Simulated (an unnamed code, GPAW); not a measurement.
# 1T-FeI2 under 1T-HfSe2, AA: simulated STM images, part 2 of 3

Wanted: filled- and empty-state images of 1T-FeI2 under 1T-HfSe2, AA, with its work function.

GPAW 26.7.0 and the unnamed code; unnamed-code plane waves; layer without images along its normal, relaxation of atoms and in-plane cell, with D3(BJ) dispersion (the session's first sound run).

So far. Step 2 (Relaxing the atoms): The relaxation lowered the energy of the cell by 0.456 eV.

## (3) The slab's potential

With the geometry fixed, the planar mean of the potential gives the vacuum level on each side.

This step: GPAW, PAW setups; slab in vacuum (GPAW 26.7.0).

The cell differs from the one that the last finished run ended in (c 43.584 → 27.651 Å).

Contents of run.py:

```python
import json
import numpy as np
from ase import Atoms
from ase.dft.stm import STM
from gpaw import GPAW, PW

slab = Atoms(
    ['I', 'Fe', 'I', 'Se', 'Hf', 'Se'],
    positions=[
        [1.90743, 1.10126, 9.00000],
        [0.00000, 0.00000, 10.67767],
        [0.00000, 2.20251, 12.34362],
        [1.90743, 1.10126, 15.55315],
        [-0.00000, -0.00000, 17.10321],
        [0.00000, 2.20251, 18.65099]],
    cell=[[3.81487, 0.0, 0.0], [-1.90743, 3.30377, 0.0], [0.0, 0.0, 27.651]],
    pbc=[True, True, False],
    magmoms=[0.0, 4.0, 0.0, 0.0, 0.0, 0.0])

slab.calc = GPAW(mode=PW(400), xc='PBE', kpts={'size': (9, 9, 1), 'gamma': True},
                 occupations={'name': 'fermi-dirac', 'width': 0.05}, nbands='140%',
                 convergence={'density': 1e-05}, maxiter=200,
                 poissonsolver={'dipolelayer': 'xy'},
                 symmetry={'tolerance': 1e-3}, txt='slab.txt')
result = {}
energy = slab.get_potential_energy()
fermi = slab.calc.get_fermi_level()
v = slab.calc.get_electrostatic_potential().mean((0, 1)) - fermi
n = slab.calc.get_pseudo_density().mean((0, 1))
L = slab.cell[2, 2]
z = np.arange(len(v)) * L / len(v)
low, high = slab.positions[:, 2].min(), slab.positions[:, 2].max()
below, above = np.interp([low - 6.8, high + 6.8], z, v)
slopes = [np.interp(x, z, np.gradient(v, z)) for x in (low - 6.8, high + 6.8)]
eps = np.array([[slab.calc.get_eigenvalues(k, s) for k in range(len(slab.calc.get_ibz_k_points()))]
                for s in range(slab.calc.get_number_of_spins())]) - fermi
top, bottom = eps[eps < 0].max(), eps[eps > 0].min()
dipole = slab.get_dipole_moment()[2]
print(f'energy {energy:.4f} eV, Fermi level {fermi:.4f} eV, dipole {dipole:.5f} e A')
print(f'potential 6.8 A off the faces, from the Fermi level: lower {below:.4f} eV, upper {above:.4f} eV')
print(f'slope of the potential there: lower {slopes[0]:.5f}, upper {slopes[1]:.5f} eV/A')
print(f'nearest levels on the mesh: {top:.4f} and {bottom:.4f} eV')
print('magnetic moment', round(slab.get_magnetic_moment(), 3))
result.update(energy=energy, fermi=fermi, dipole=dipole, below=below, above=above, slopes=slopes, edges=[top, bottom],
              z=z.tolist(), v=v.tolist(), n=n.tolist(), positions=slab.positions.tolist(),
              forces=slab.get_forces(apply_constraint=False).tolist(), moments=slab.get_magnetic_moments().tolist())

# Images need the states of the whole zone, up to time reversal
slab.calc = slab.calc.fixed_density(symmetry={'point_group': False}, txt='states.txt',
                                    convergence={'bands': 'CBM+0.8'})
stm = STM(slab)
result['stm'] = []
for bias in [-0.5, 0.5]:
    height = high + 3.0
    current = stm.get_averaged_current(bias, height)
    x, y, h = stm.scan(bias, current)
    i, f = divmod(height / L * stm.ldos.shape[2], 1)
    I = abs((1 - f) * stm.ldos[:, :, int(i)] + f * stm.ldos[:, :, int(i) + 1])
    print(f'bias {bias} V: mean current at 3.0 A {current:.4e}, corrugation {np.ptp(h):.4f} A')
    result['stm'].append(dict(bias=bias, current=current, h=(h - high).tolist(), I=I.tolist()))
json.dump(result, open('result.json', 'w'))
```

Run with:

```bash
> OMP_NUM_THREADS=1 OPENBLAS_NUM_THREADS=1 python run.py
```

The program printed:

```text
energy -30.5246 eV, Fermi level 0.1992 eV, dipole -0.02282 e A
potential 6.8 A off the faces, from the Fermi level: lower 4.6894 eV, upper 5.0218 eV
slope of the potential there: lower -0.00003, upper 0.00004 eV/A
nearest levels on the mesh: -0.0165 and 0.0094 eV
magnetic moment -4.01
bias -0.5 V: mean current at 3.0 A 1.2972e-07, corrugation 0.8589 A
bias 0.5 V: mean current at 3.0 A 1.1164e-05, corrugation 0.7202 A
```

This step gave:

```yaml
dipole_along_the_normal: -0.02282 e·Å
levels_nearest_the_fermi_level_on_the_mesh: -0.01649, 0.009389 eV from the Fermi level
upper_work_function: 5.022 eV
lower_work_function: 4.689 eV
site_moments: -0.1485, -3.272, -0.1496, -0.002176, -0.004716, -0.001230 μB
corrugation_minus_0p5: 0.8589 Å
corrugation_0p5: 0.7202 Å
sum_of_the_site_moments: -3.578 μB
```

The electrostatic potential energy of an electron (without an applied field's), less the Fermi level, planar mean oscillates, so the rows of the table below give means over windows of 1 Å about each position, cut where the curve ends. Its maxima inside the range that stand out by 2 % of the span (Å: eV): 9.9: -2.92, 11.3: -3.10, 14.0: 4.01, 16.3: -5.95, 17.9: -5.86. Its minima: 9.0: -18.1, 10.7: -9.19, 12.3: -18.2, 15.6: -14.9, 17.1: -16.1, 18.6: -14.7.

Electrostatic potential energy of an electron (without an applied field's), less the Fermi level, planar mean against z; means over each step:

```csv
z (Å),"electrostatic potential energy of an electron (without an applied field's), less the Fermi level, planar mean (eV)"
0,4.75
1,4.69
2,4.69
3,4.69
4,4.69
5,4.69
6,4.68
7,4.45
8,0.368
9,-14.1
10,-4.91
11,-6.18
12,-11.8
13,-5.00
14,3.62
15,-3.97
16,-9.46
17,-13.2
18,-8.38
19,-7.30
20,3.98
21,4.97
22,5.02
23,5.02
24,5.02
25,5.02
26,5.02
27,5.01
```

The pseudo valence density, planar mean oscillates, so the rows of the table below give means over windows of 1 Å about each position, cut where the curve ends. Its maxima inside the range that stand out by 2 % of the span (Å: e/Å³): 8.4: 0.294, 9.5: 0.351, 10.6: 0.646, 11.9: 0.347, 12.7: 0.295, 15.1: 0.298, 17.1: 0.840, 19.0: 0.301. Its minima: 9.1: 0.163, 9.9: 0.293, 11.4: 0.300, 12.3: 0.153, 14.0: 0.0429, 15.6: 0.181, 18.6: 0.202.

Table of pseudo valence density, planar mean by z; means over each step:

z (Å), pseudo valence density, planar mean (e/Å³) and a bar:
```
        5      0.000 
        6      0.001 
        7      0.012 #
        8      0.154 #######
        9      0.242 ###########
       10      0.359 ################
       11      0.455 #####################
       12      0.268 ############
       13      0.220 ##########
       14      0.063 ###
       15      0.214 ##########
       16      0.330 ###############
       17      0.664 ##############################
       18      0.377 #################
       19      0.236 ###########
       20      0.052 ##
       21      0.003 
       22      0.000 
       23      0.000
```

Tip height over the top atom over a1 and a2. Sample bias -0.5 V, constant current at the mean current 3.0 Å over the top atom.

Ten even steps from '0' (2.48 Å) to '9' (3.34 Å):
```
012456777777654210
124567788877654211
245678888887654211
456788888887654323
567888998887654334
577889998877544344
678889988876543345
678888888765433345
678888887665433456
677888776654444456
677777765544444455
566666554444444445
555555443344443344
444444433344433344
222233333444433333
111123444555444321
001134455665544311
001245566666554210
```
Columns: a1 from 0 to 0.944; rows upwards: a2 from 0 to 0.944.

Local density of states summed over the bias window over a1 and a2. Sample bias -0.5 V, constant height 3.0 Å over the top atom.

Ten even steps from '_' (0.46 × 1e-7 arbitrary) to '@' (2.92 × 1e-7 arbitrary):
```
______..::--==++++++++==--::..______
____..--====++**##**++====--..______
__..--==++**##%%%%##**++==--..______
..::==++**##%%%%%%##**++==::..______
::--==**##%%@@@@%%##**==--::........
--==++##%%@@@@@@%%##++==--::......::
--++**%%%%@@@@%%%%**++--::........::
==++##%%%%%%%%%%##++==--::......::--
==++**########**++==--::........::--
==++++******++++==----::......::----
--====++++====----::::........::::--
----======----::::..............::::
::::----::::::....................::
....................................
__________..........::::..........__
__________......::::--::::......____
__________..::::--------::::..______
________..::----======----::..______
```
Columns: a1 from 0 to 0.944; rows upwards: a2 from 0 to 0.944.

Tip height over the top atom over a1 and a2. Sample bias 0.5 V, constant current at the mean current 3.0 Å over the top atom.

Ten even steps from '_' (2.58 Å) to '@' (3.30 Å):
```
____::--==++**########**++==--::____
..::--++**####%%%%%%####**++--::..__
::--++**##%%%%@@@@%%%%##**++--::....
--==**##%%@@@@@@@@@@%%##**==--::..::
==++##%%@@@@@@@@@@@@%%##++==--::::--
++**##%%@@@@@@@@@@%%##**++==::::::==
**##%%@@@@@@@@@@@@%%##**==--::::--==
**##%%@@@@@@@@@@%%##**++==--::--==++
**##%%%%@@@@%%%%##**++==--::::--==++
**####%%%%%%####**++==--::::::--==++
****########****++==--::::::::--==++
++++******++++====--::::::::::--====
====++++======----::::::::::::----==
------------::::::::::::::::::::::--
::::::::::::::::------------::::::::
..__......::::--==========--::::....
______..::--====++++++++====--::..__
____..::--==++**********++==--::..__
```
Columns: a1 from 0 to 0.944; rows upwards: a2 from 0 to 0.944.

Local density of states summed over the bias window over a1 and a2. Sample bias 0.5 V, constant height 3.0 Å over the top atom.

Ten even steps from '_' (0.43 × 1e-5 arbitrary) to '@' (2.65 × 1e-5 arbitrary):
```
______..::--====++++====--::..______
____..::--==++******++==--::..______
__..::--==**########**==--::..______
..::--==**##%%%%%%##**==--::..______
::--==**##%%@@@@%%##**==--::..____..
::==++##%%@@@@@@%%##++==::..........
--==**##%%@@@@%%##**==--::........::
--++**##%%%%%%##**++--::..........::
==++**########**++==::::........::::
--==++******++==--::::..........::::
--============--::::............::::
::----------::::..................::
::::::::::::........................
....................................
____________....................____
____________......::::::......______
__________....::::::::::::....______
________..::::----==----::::..______
```
Columns: a1 from 0 to 0.944; rows upwards: a2 from 0 to 0.944.

Site moment by atom:

```csv
atom,site moment (μB)
I1,-0.15
Fe2,-3.27
I3,-0.15
Se4,0.00
Hf5,0.00
Se6,0.00
```

Force by atom:

```csv
atom,x (eV/Å),y (eV/Å),z (eV/Å),size
I1,0.000,0.000,-0.159,0.159
Fe2,0.000,0.000,-0.028,0.028
I3,0.000,0.000,0.026,0.026
Se4,0.000,0.000,0.010,0.010
Hf5,0.000,0.000,0.060,0.060
Se6,0.000,0.000,0.091,0.091
```

The potential is flat to 3.6e-5 eV/Å where it is read, so the vacuum is wide enough. The geometry is the other program's minimum (found with a dispersion term); here the largest force on a free atom is 0.16 eV/Å.

(Part 2 of 3 ends here.)

[Logs are printed without paths, hosts, clocks, repeated set-up lines and the standing remarks that a program may print on its own settings, such as how far it seeks lower states.]

[Hosts, paths, dates, database ids (printed as entryN), source tags and the programs' standing remarks are cut or masked in the printed files.]
